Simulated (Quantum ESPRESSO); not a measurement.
# Calculated records

### Zn5Cd3S8 (Cd on 38 % of the Zn sites, one arrangement): spectral function in the small cell's zone

Symmetry: R3m, No. 160, trigonal system. The conventional cell has a = 7.873 Å, b = 7.873 Å, c = 19.284 Å, α = 90.00°, β = 90.00°, γ = 120.00°. Nearest to Cd lie 4 S at 2.48 to 2.51 Å. Zn has 4 S at 2.29 to 2.37 Å nearest. Zn has 4 S at 2.33 to 2.41 Å nearest. Nearest to Zn lie 4 S at 2.33 to 2.41 Å. S has 1 Zn at 2.29 Å and 3 Cd at 2.48 Å nearest. Nearest to S lie 2 Zn at 2.33 Å and 2 Cd at 2.50 Å. It derives from ZnS. Farther neighbours and most contacts between anions are not listed.

```
method                                                                                                  : DFT, LDA, plane waves, ultrasoft GBRV pseudopotentials, scalar-relativistic
program                                                                                                 : Quantum ESPRESSO 7.5
settings of one run                                                                                     : cutoff 544.2 eV, 4×4×4 k-mesh, fd occupations, smearing width 0.02 eV, gbrv-lda-1.5, 110 bands, photon energies (21.2, 60, 1486.7, 8047.8, 9251.7) eV, gaussian fwhm 0.6 eV, lorentzian fwhm at zero 0.05 eV, lorentzian slope 0.03 eV per eV, sample temperature 300 K, light unpolarised, analyser angle 54.7 deg from the beam (unpolarised) or the polarisation (linear), emission gaussian fwhm 0.8 eV, DOS method Gaussian
cost                                                                                                    : 4 runs, 30 min in all on 4 MPI ranks of Arm Neoverse V1, shared host (the runs of this entry)
notes                                                                                                   : The structure was built from a prototype and need not be the compound’s stable phase. Spin–orbit coupling is left out, which matters for the heavy atoms here. Semilocal Kohn–Sham gaps are too small.
least gap of the main run, on its meshes and path                                                       : 1.28 eV
valence top among the solved points                                                                     : 0.00 eV, weight 0.90 at (0.00, 0.00, 0.00) of the small cell's zone
conduction bottom among the solved points                                                               : 1.28 eV, weight 0.97 at (0.00, 0.00, 0.00) of the small cell's zone
weight of the stored levels near the edges (6 eV each way at most) held by levels of under half a state : 32 %, in 14.3 levels a point
```

In Zn5Cd3S8 (Cd on 38 % of the Zn sites, one arrangement), 43 % of the unfolded weight of the stored levels near the edges (6 eV each way at most) lies in levels of weight 0.8 or more, which follow one band of the small cell, and 32 % in levels under 0.5 (counting the strongest levels, 40 or so a point); close or degenerate levels can share a band's weight without a visible splitting, and the cell has a gap of 1.28 eV. At 21.2 eV the valence spectrum has its highest listed peaks within 10.5 eV at 1.3 eV (S 3p), 6.2 eV (Zn 3d) and 7.4 eV (Cd 4d).

[Logs are printed without paths, hosts, clocks, repeated set-up lines and the standing remarks that a program may print on its own settings, such as how far it seeks lower states.]

[Hosts, paths, dates, database ids (printed as entryN), source tags and the programs' standing remarks are cut or masked in the printed files.]

[Maps of the electrostatic potential energy from the unnamed code leave out the sawtooth potential of an applied field or a dipole correction, so their vacuum need not be flat; work functions include it.]
